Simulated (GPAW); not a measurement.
# Calculated records

**Work function of 1T-CrSTe monolayer at several levels**

The cell holds 3 atoms: 1 Te, 1 Cr and 1 S. Its edges and angles: a = 3.467 Å, b = 3.467 Å, c = 21.091 Å, α = 90.0°, β = 90.0°, γ = 120.0°. Vacuum lies along c.

```xyz
3
Lattice="3.4667 0.0000 0.0000 -1.7334 3.0023 0.0000 0.0000 0.0000 21.0915" Properties=species:S:1:pos:R:3
Te    1.7334    1.0008    9.0000
Cr    0.0000    0.0000   10.9281
S     0.0000    2.0015   12.0915
```

- method: GPAW, PAW setups; slab in vacuum (and 2 further levels or steps)
- program: GPAW 26.7.0
- settings of one run: mode pw, cutoff 400 eV, PBE, k mesh (9, 9), fermi-dirac smearing, smearing width 0.05 eV, nbands 160, dipole on, probe 6.8 Å, vac 9 Å, collinear spin, starting moments 0 3 0 μB
- cost: 10 runs, 15 min in all on 1 thread of Arm Neoverse V2, shared host (the runs of this entry)
- notes: The relaxation of atoms and cell ran in a fully periodic cell without the dipole layer, so the atoms of this polar layer felt a small spurious field. One magnetic start was tried; another order may lie lower. The layer’s cell and atoms come from the relaxation; spin-orbit coupling and temperature are left out.
- work function, upper and lower face: 5.650 and 4.781 eV
- dipole along the normal: -0.0502 e Å

With plane waves and PBE the work function is 5.65 eV on the upper face and 4.78 eV on the lower. The two faces differ by 0.87 eV, the step that the slab's dipole makes (e p/(ε0 A) gives 0.87 eV), so the dipole layer is needed.

[Logs are printed without paths, hosts, clocks, repeated set-up lines and the standing remarks that a program may print on its own settings, such as how far it seeks lower states.]

[Hosts, paths, dates, database ids (printed as entryN), source tags and the programs' standing remarks are cut or masked in the printed files.]
